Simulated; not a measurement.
## CdS monolayer under uniaxial strain along a, the zigzag direction, with the width clamped

Wanted: the shifts of the zone-centre modes of CdS monolayer with strain.

Method: DFT PBE, scalar-relativistic, plane waves, PAW; PAW set soft_1.

Most raw output is cut from this account.

**1. The starting structure**

The cell holds 2 atoms: 1 Cd and 1 S. Its edges and angles: a = 4.240 Å, b = 4.240 Å, c = 23.800 Å, α = 90.0°, β = 90.0°, γ = 120.0°. Vacuum lies along c. The height across the vacuum is the one that the program set for its solve, not the one typed.

**2. Relaxation**

Harmonic phonons are second derivatives at a point where the forces vanish, and they are wanted at zero stress, so atoms and cell are relaxed first. The program lengthens the typed cell of 20.0 Å along the normal to 23.8 Å, as its cut-off of the electrostatics needs, and moves no atom.

The input, input.yaml:

```yaml
crystal:
  lattice:
    - [4.24, 0.0, 0.0]
    - [-2.12, 3.67195, 0.0]
    - [0.0, 0.0, 20.0]
  atoms:
    - { symbol: Cd, position: [0.333333, 0.666667, 0.5] }
    - { symbol: S, position: [0.666667, 0.333333, 0.5] }
  periodic: [true, true, false]
kpoints:
  mp_grid: { grid: [9, 9, 1] }
hamiltonian:
  xc: pbe
  pseudopotentials: { kind: paw, paw: { folder: soft_1 } }
scf:
  occupations: { method: gaussian, width: 0.02 }
output:
  forces: true
  stress: true
  eigenvalues: true
  write_density: true
  write_potential: true
  elf: true
  volumetric_format: npy
relax:
  adjacent_minimum: "off"
  f_tol: 0.005
  max_steps: 80
  cell: { stress_2d_tol: 0.02 }
```

Started as:

```sh
> dft run input.yaml --threads 4 --pin off --max-ram 16384MiB --backend cpu --events-out ev --progress --plain --runs-dir out
```

Elapsed: 11 s, on 4 threads of Arm Neoverse V1, shared host; peak memory 0.61 GiB; 42 s of CPU time.

Relaxation path:

```tsv
step	energy less that of the first step (eV)	largest force component (eV/Å)	volume (Å³)
1	0.0000	0.0000	370.54
2	-0.0003	0.0000	371.63
3	-0.0004	0.0000	372.32
4*	-0.0004	0.0000	372.32
```

Relaxation steps marked * repeat the geometry before them on a plane-wave basis chosen anew for their cell, so energy and pressure can jump there.

Forces are held to the 12 operations that the run works with; a distortion that breaks them can't arise in this run.

```tsv
cell as run	before	after	change
a (Å)	4.240	4.250	+0.2 %
b (Å)	4.240	4.250	+0.2 %
```

Final coordinates:

```
Cd S
1.0
     4.25015    0.00000    0.00000
    -2.12507    3.68074    0.00000
     0.00000    0.00000   23.80000
Cd S
1 1
Direct
  0.33333 0.66667 0.42017
  0.66667 0.33333 0.42017
```

This step gave:

```
gap on the k-mesh : 1.632 eV
area per atom     : 7.822 Å²
```

ELF in the ab plane at fractional z = 0.420, with atoms of Cd and S within 0.2 Å of it. It is the smooth field of the valence electrons, not physical close to the nuclei.

Ten even steps from '_' (0.01) to '@' (0.93), each cell a mean:
```
______......::::......______
____..::::----::::....______
....::--==++++--::..........
::..::==##@@##--::..::------
::::--**@@@@**--::--++****++
::::==**%%**--::==##%%%%%%##
::::--====--::==##%%####%%##
::::::--::::==%%%%==::**%%##
::..::::::--##%%==____++%%##
::......--**%%**..__::##%%**
........==##%%**----**%%**==
______::++##%%%%%%%%%%##==::
______::==**%%%%%%##**==..__
______..--==========--..____
```
Columns run along a (4.3 Å), rows up along b (4.3 Å). Atoms in or near the plane, at fractional coordinates: Cd at (0.33, 0.67), S at (0.67, 0.33).

Electrostatic potential energy in the ab plane at fractional z = 0.420, with atoms of Cd and S within 0.2 Å of it. With pseudopotentials it is smooth inside the atoms' cores, unlike the true potential.

Ten even steps from '0' (-46 eV) to '9' (-1 eV), each cell a mean:
```
99998766789999
99986444689999
99753223589999
98531123689999
87421124799999
85321236887778
75333458742257
86545786200047
88778883011048
99999860020279
99999850001689
99999862136899
99999987789999
99999988899999
```
Columns run along a (4.3 Å; values clipped at the 3rd and 97th percentile), rows up along b (4.3 Å). Atoms in or near the plane, at fractional coordinates: Cd at (0.33, 0.67), S at (0.67, 0.33).

Valence density in the ab plane at fractional z = 0.420, with atoms of Cd and S within 0.2 Å of it. It is the smooth field of the valence electrons, not physical close to the nuclei.

Ten steps, logarithmic in the rise over the least value, from '_' (0 e/Å³) to '@' (23 e/Å³), each cell a mean:
```
________..::::::::..________
______..--++++==::..________
____..==**%%##**--..________
__..==##@@@@%%**--..________
..::++%%@@@@%%++::..........
::--**%%@@%%**--::::::::::::
::--**####++--::::--------::
::::--==--::::------------::
....::::....::----::::----::
..______....::--::..----::..
________..::----------::..__
________..::::------::..____
________....::----::..______
________....::::::....______
```
Columns run along a (4.3 Å), rows up along b (4.3 Å). Atoms in or near the plane, at fractional coordinates: Cd at (0.33, 0.67), S at (0.67, 0.33).

**3. Tight relaxation**

Phonons need small forces and stress, so the relaxation is finished with tight tolerances on 9×9×1 k points.

input.yaml, the sections that differ from step 2:

```yaml
crystal:
  lattice:
    - [4.2501498153, 0.0, 0.0]
    - [-2.1250749077, 3.6807377099, 0.0]
    - [0.0, 0.0, 23.8]
  atoms:
    - { symbol: Cd, position: [0.3333333333, 0.6666666667, 0.4201680672] }
    - { symbol: S, position: [0.6666666667, 0.3333333333, 0.4201680672] }
  periodic: [true, true, false]
scf:
  occupations: { method: fixed }
relax:
  adjacent_minimum: "off"
  f_tol: 0.001
  max_steps: 60
  cell: { stress_2d_tol: 0.002 }
# kpoints, hamiltonian, output: as in step 2
```

Elapsed: 6.4 s, on 4 threads; peak memory 0.6 GiB; 24 s of CPU time.

Little changed from the start: no atom moved by 0.005 Å and no cell edge by 0.1 %.

ELF in the ab plane at fractional z = 0.420, with atoms of Cd and S within 0.2 Å of it. It is the smooth field of the valence electrons, not physical close to the nuclei.

Values, 14 rows by 14 columns, each cell a mean:
```
0.02 0.04 0.10 0.16 0.18 0.19 0.20 0.20 0.19 0.18 0.15 0.09 0.03 0.02
0.06 0.09 0.15 0.19 0.25 0.30 0.31 0.28 0.24 0.18 0.14 0.08 0.05 0.04
0.14 0.15 0.21 0.30 0.42 0.55 0.53 0.37 0.28 0.19 0.15 0.15 0.15 0.15
0.22 0.18 0.28 0.45 0.73 0.86 0.68 0.38 0.25 0.19 0.27 0.35 0.38 0.34
0.27 0.21 0.35 0.64 0.93 0.89 0.60 0.30 0.21 0.34 0.54 0.62 0.61 0.53
0.28 0.22 0.39 0.65 0.79 0.61 0.36 0.22 0.38 0.69 0.76 0.76 0.77 0.67
0.28 0.22 0.35 0.46 0.47 0.34 0.22 0.38 0.72 0.81 0.72 0.74 0.83 0.73
0.28 0.20 0.28 0.31 0.27 0.22 0.38 0.78 0.78 0.44 0.26 0.56 0.83 0.74
0.28 0.18 0.21 0.21 0.20 0.37 0.69 0.79 0.44 0.06 0.07 0.52 0.82 0.69
0.24 0.16 0.15 0.17 0.30 0.62 0.79 0.60 0.14 0.02 0.21 0.67 0.77 0.57
0.15 0.11 0.11 0.19 0.42 0.68 0.77 0.61 0.35 0.36 0.61 0.75 0.64 0.39
0.07 0.05 0.08 0.22 0.47 0.69 0.79 0.80 0.78 0.79 0.77 0.66 0.42 0.20
0.02 0.02 0.07 0.22 0.44 0.64 0.75 0.80 0.79 0.73 0.60 0.40 0.18 0.06
0.01 0.02 0.08 0.19 0.32 0.41 0.45 0.47 0.46 0.41 0.31 0.18 0.07 0.02
```
Columns run along a (4.3 Å), rows up along b (4.3 Å). Atoms in or near the plane, at fractional coordinates: Cd at (0.33, 0.67), S at (0.67, 0.33).

Electrostatic potential energy in the ab plane at fractional z = 0.420, with atoms of Cd and S within 0.2 Å of it. With pseudopotentials it is smooth inside the atoms' cores, unlike the true potential.

Ten even steps from '_' (-46 eV) to '@' (-1 eV), each cell a mean:
```
@@@@@@@@%%##****##%%@@@@@@@@
@@@@@@%%**======**%%@@@@@@@@
@@@@##++--::::--++%%@@@@@@@@
@@%%++--....::--**%%@@@@@@@@
%%##==::....::==##@@@@@@@@@@
%%++--::..::--**%%%%######%%
##++------==++%%##==::::++##
%%**++==++##%%**::______==##
%%%%####%%%%%%--__....__==%%
@@@@@@@@@@%%**____::__::##@@
@@@@@@@@@@%%++______..**%%@@
@@@@@@@@@@%%**::..--**%%@@@@
@@@@@@@@@@@@%%####%%@@@@@@@@
@@@@@@@@@@@@%%%%%%@@@@@@@@@@
```
Columns run along a (4.3 Å; values clipped at the 3rd and 97th percentile), rows up along b (4.3 Å). Atoms in or near the plane, at fractional coordinates: Cd at (0.33, 0.67), S at (0.67, 0.33).

Valence density in the ab plane at fractional z = 0.420, with atoms of Cd and S within 0.2 Å of it. It is the smooth field of the valence electrons, not physical close to the nuclei.

Values in e/Å³, 14 rows by 14 columns, each cell a mean:
```
 0  0  0  0  0  1  1  1  0  0  0  0  0  0
 0  0  0  0  1  2  3  2  1  0  0  0  0  0
 0  0  0  2  5  9  9  4  1  0  0  0  0  0
 0  0  1  6 15 19 13  4  1  0  0  0  0  0
 0  1  3 12 23 21 11  2  1  0  0  0  0  0
 0  1  5 12 17 11  4  1  0  0  1  1  1  0
 0  1  3  7  7  3  1  1  1  1  1  1  1  1
 0  1  1  2  1  1  0  1  1  1  1  1  1  1
 0  0  0  0  0  0  1  1  1  0  1  1  1  0
 0  0  0  0  0  0  1  1  1  0  1  1  1  0
 0  0  0  0  0  0  1  1  1  1  1  1  0  0
 0  0  0  0  0  0  1  1  1  1  1  0  0  0
 0  0  0  0  0  0  1  1  1  1  0  0  0  0
 0  0  0  0  0  0  0  1  0  0  0  0  0  0
```
Columns run along a (4.3 Å), rows up along b (4.3 Å). Atoms in or near the plane, at fractional coordinates: Cd at (0.33, 0.67), S at (0.67, 0.33).

The forces vanish by symmetry, within the tolerances set.

**4. Modes at rest**

Phonons follow from the second derivative of the energy, found here by linear response.

The modes at rest are the reference of the series.

input.yaml, the sections that differ from step 3:

```yaml
output:
  eigenvalues: true
phonons:
  method: dfpt
# crystal, kpoints, hamiltonian, scf: as in step 3
# relax: removed
```

The job ended after 24 s (4 threads; peak memory 1 GiB).

Numbers from this step:

| Item | Value |
| --- | --- |
| sum-rule residual before enforcement | 1.13e-4 eV/Å² |
| point group | -6m2 |
| highest optical mode at the zone centre (no LO-TO term) | 288.7 cm⁻¹ |
| lowest optical zone-centre mode | 58.64 cm⁻¹ |

Without the LO-TO term. Patterns of degenerate modes are one choice out of their space. Modes at Γ, with each element's share of the kinetic energy:

```tsv
mode	frequency (cm⁻¹)	symmetry	Cd %	S %
1	0.0	acoustic	78	22
2	0.0	acoustic	78	22
3	0.0	acoustic	78	22
4	58.6	A2''	22	78
5	288.7	E'	22	78
6	288.7	E'	22	78
```

Displacements in mode 4 (58.6 cm⁻¹), the largest set to 1:
```
Cd1  0.00  0.00 -0.29
S2   0.00  0.00  1.00
```

Displacements in mode 5 (288.7 cm⁻¹), the largest set to 1:
```
Cd1  0.00 -0.29  0.00
S2   0.00  1.00  0.00
```

Before it was imposed, the acoustic sum rule was missed by 1.1e-4 eV/Å². Small misses are needed for a sound result but don't prove that mesh and cutoff are converged. The lowest optical mode is real, 58.6 cm⁻¹.

**5. Relaxation of a member: uniaxial strain of +5 % along a, the zigzag direction, with the width clamped**

The cell takes a uniaxial strain of +5 % along a, the zigzag direction, with the width clamped. The cell is held, and the atoms relax in it.

input.yaml, the sections that differ from step 4:

```yaml
crystal:
  lattice:
    - [4.4626573062, 0.0, 0.0]
    - [-2.2313286531, 3.6807377099, 0.0]
    - [0.0, 0.0, 23.8]
  atoms:
    - { symbol: Cd, position: [0.3305468535, 0.661093707, 0.4201680672] }
    - { symbol: S, position: [0.6694531465, 0.338906293, 0.4201680672] }
  periodic: [true, true, false]
output:
  forces: true
  stress: true
  eigenvalues: true
relax:
  adjacent_minimum: "off"
  f_tol: 0.001
  max_steps: 60
# kpoints, hamiltonian, scf: as in step 4
# phonons: removed
```

It took 18 s on 4 threads; peak memory 0.68 GiB.

Hardly anything moved in the relaxation; the energy changed by under 0.2 meV an atom.

This step gave:

```
gap on the k-mesh : 1.326 eV
area per atom     : 8.213 Å²
```

The largest force component left is 0.23 meV/Å.

**6. Modes of this member: uniaxial strain of +5 % along a, the zigzag direction, with the width clamped**

The zone-centre modes follow for uniaxial strain of +5 % along a, the zigzag direction, with the width clamped.

input.yaml, the sections that differ from step 5:

```yaml
crystal:
  lattice:
    - [4.4626573062, 0.0, 0.0]
    - [-2.2313286531, 3.6807377099, 0.0]
    - [0.0, 0.0, 23.8]
  atoms:
    - { symbol: Cd, position: [0.3299745005, 0.659949001, 0.4201680672] }
    - { symbol: S, position: [0.6700254995, 0.340050999, 0.4201680672] }
  periodic: [true, true, false]
output:
  eigenvalues: true
phonons:
  method: dfpt
# kpoints, hamiltonian, scf: as in step 5
# relax: removed
```

It took 33 s on 4 threads; peak memory 1 GiB.

This step gave:

```yaml
sum_rule_residual_before_enforcement: 1.45e-4 eV/Å²
point_group: mm2
highest_optical_mode_at_the_zone_centre_no_lo_to_term: 250.1 cm⁻¹
lowest_optical_zone_centre_mode: 81.85 cm⁻¹
```

Without the LO-TO term. Patterns of degenerate modes are one choice out of their space. Modes at Γ, with each element's share of the kinetic energy:

```tsv
mode	frequency (cm⁻¹)	symmetry	Cd %	S %
1	0.0	acoustic	78	22
2	0.0	acoustic	78	22
3	0.0	acoustic	78	22
4	81.8	B1	22	78
5	243.9	B2	22	78
6	250.1	A1	22	78
```

Displacements in mode 4 (81.8 cm⁻¹), the largest set to 1:
```
Cd1  0.00  0.00 -0.29
S2   0.00  0.00  1.00
```

Displacements in mode 6 (250.1 cm⁻¹), the largest set to 1:
```
Cd1  0.00 -0.29  0.00
S2   0.00  1.00  0.00
```

The lowest optical mode is real, 81.8 cm⁻¹, and the highest lies at 250.1 cm⁻¹.

Between step 4 and this run (strain 5 %) the value for the highest optical mode at the zone centre (no LO-TO term) moves from 289 cm⁻¹ to 250 cm⁻¹ (-13 %).

**7. Relaxation of a member: uniaxial strain of -3 % along a, the zigzag direction, with the width clamped**

The cell takes a uniaxial strain of -3 % along a, the zigzag direction, with the width clamped. The cell is held, and the atoms relax in it.

input.yaml, the sections that differ from step 6:

```yaml
crystal:
  lattice:
    - [4.1226453207, 0.0, 0.0]
    - [-2.0613226604, 3.6807377099, 0.0]
    - [0.0, 0.0, 23.8]
  atoms:
    - { symbol: Cd, position: [0.3349659468, 0.6699318936, 0.4201680672] }
    - { symbol: S, position: [0.6650340532, 0.3300681064, 0.4201680672] }
  periodic: [true, true, false]
output:
  forces: true
  stress: true
  eigenvalues: true
relax:
  adjacent_minimum: "off"
  f_tol: 0.001
  max_steps: 60
# kpoints, hamiltonian, scf: as in step 6
# phonons: removed
```

It took 16 s on 4 threads; peak memory 0.65 GiB.

Relaxation path:

```tsv
step	energy less that of the first step (eV)	largest force component (eV/Å)
1	0.0000	0.1145
2	-0.0006	0.0402
3	-0.0007	0.0006
4	-0.0007	0.0006
```

Forces are held to the 4 operations that the run works with; a distortion that breaks them can't arise in this run.

Final coordinates:

```cif
data_structure
_symmetry_space_group_name_H-M 'P 1'
_symmetry_Int_Tables_number 1
_cell_length_a 4.1226
_cell_length_b 4.2186
_cell_length_c 23.8000
_cell_angle_alpha 90.000
_cell_angle_beta 90.000
_cell_angle_gamma 119.250
_cell_volume 361.15
loop_
_atom_site_label
_atom_site_type_symbol
_atom_site_fract_x
_atom_site_fract_y
_atom_site_fract_z
_atom_site_occupancy
Cd1 Cd 0.33582 0.67164 0.42017 1
S2 S 0.66418 0.32836 0.42017 1
```

Numbers from this step:

```yaml
gap_on_the_k_mesh: 1.616 eV
area_per_atom: 7.587 Å²
```

The largest force component left is 0.60 meV/Å.

**8. Zone-centre modes of the member: uniaxial strain of -3 % along a, the zigzag direction, with the width clamped**

The zone-centre modes follow for uniaxial strain of -3 % along a, the zigzag direction, with the width clamped.

input.yaml, the sections that differ from step 7:

```yaml
crystal:
  lattice:
    - [4.1226453207, 0.0, 0.0]
    - [-2.0613226604, 3.6807377099, 0.0]
    - [0.0, 0.0, 23.8]
  atoms:
    - { symbol: Cd, position: [0.3358210349, 0.6716420699, 0.4201680672] }
    - { symbol: S, position: [0.6641789651, 0.3283579301, 0.4201680672] }
  periodic: [true, true, false]
output:
  eigenvalues: true
phonons:
  method: dfpt
# kpoints, hamiltonian, scf: as in step 7
# relax: removed
```

Elapsed: 33 s, on 4 threads; peak memory 0.98 GiB.

This step gave:

```yaml
sum_rule_residual_before_enforcement: 5.20e-5 eV/Å²
highest_optical_mode_at_the_zone_centre_no_lo_to_term: 318.9 cm⁻¹
lowest_optical_zone_centre_mode: 27.07 cm⁻¹
```

Without the LO-TO term. Patterns of degenerate modes are one choice out of their space. Modes at Γ, with each element's share of the kinetic energy:

```tsv
mode	frequency (cm⁻¹)	symmetry	Cd %	S %
1	0.0	acoustic	78	22
2	0.0	acoustic	78	22
3	0.0	acoustic	78	22
4	27.1	B1	22	78
5	309.8	B2	22	78
6	318.9	A1	22	78
```

Displacements in mode 4 (27.1 cm⁻¹), the largest set to 1:
```
Cd1  0.00  0.00 -0.29
S2   0.00  0.00  1.00
```

Displacements in mode 6 (318.9 cm⁻¹), the largest set to 1:
```
Cd1  0.00 -0.29  0.00
S2   0.00  1.00  0.00
```

The lowest optical mode is real, 27.1 cm⁻¹, and the highest lies at 318.9 cm⁻¹.

For the highest optical mode at the zone centre (no LO-TO term), step 4 gave 289 cm⁻¹; this run, with strain -3 %, gives 319 cm⁻¹ (+10 %).

**9. All members side by side**

The members are set side by side, also those not shown above.

Energies are extrapolated to zero smearing, and E0 is that at rest; the cell is clamped and the atoms are relaxed. State of the crystal along the series:

```tsv
strain (%)	E - E0 (meV/atom)	gap on mesh (eV)
-3	10.37	1.616
-2	4.557	1.626
-1	1.127	1.631
0	0	1.632
1	1.09	1.567
2	4.309	1.504
3	9.569	1.442
4	16.77	1.383
5	25.82	1.326
```

Optical modes are counted from below at rest and tracked from member to member by their patterns, and modes that stay within 0.3 cm⁻¹ of each other stand once; labels, where given, are those at rest, then, where named, those of the strained cell; the cell is clamped and the atoms are relaxed. Optical modes along the series:

```tsv
strain (%)	optical mode 1 A2'' (cm⁻¹)	optical mode 2 E' to A1 single part (cm⁻¹)	optical mode 3 E' single part (cm⁻¹)
-3	27.07	318.9	309.8
-2	41.24	308.3	303.2
-1	51.02	298.3	296.2
0	58.64	288.7	288.7
1	64.89	279.8	280.7
2	70.15	271.4	272.3
3	74.64	263.7	263.3
4	78.51	256.6	253.9
5	81.85	250.1	243.9
```

Value and slope at zero strain of a cubic (a lower polynomial where under five rows exist) through the rows within 2 % of rest. Slopes at rest:

```tsv
mode	frequency (cm⁻¹)	shift per percent of strain (cm⁻¹)
optical mode 1 A2''	58.7	6.84
optical mode 2 E' to A1 single part	288.7	-9.24
optical mode 3 E' single part	288.7	-7.74
```

**10. What came out**

```json
{"members": "9", "highest optical mode at the zone centre (no LO-TO term), at rest": "288.7 cm⁻¹", "optical mode 1 A2'', shift per percent": "6.84 cm⁻¹", "optical mode 2 E' to A1 single part, shift per percent": "-9.24 cm⁻¹", "optical mode 3 E' single part, shift per percent": "-7.74 cm⁻¹"}
```

In words: The strain lowers the symmetry: the level at 288.7 cm⁻¹ splits, into 250.1 and 243.9 cm⁻¹ at +5 %. Within 2 % of rest optical mode 1 A2'' bends away from a straight line, so a single slope holds only near rest. The fastest shift in the table of slopes is -9.2 cm⁻¹ for each percent (optical mode 2 E' to A1 single part). The width is clamped, so the contraction across the strain that a free sheet shows is left out. These are harmonic frequencies at zero temperature: anharmonic shifts, linewidths and thermal expansion are left out. The starting cell was built on a prototype and not taken from a measurement. Only the zone centre was solved, so an instability at another wavevector cannot show here. In a sheet the LO-TO splitting vanishes at the zone centre, so no such term is missing here.

[Logs are printed without paths, hosts, clocks, repeated set-up lines and the standing remarks that a program may print on its own settings, such as how far it seeks lower states.]

[Hosts, paths, dates, database ids (printed as entryN), source tags and the programs' standing remarks are cut or masked in the printed files.]
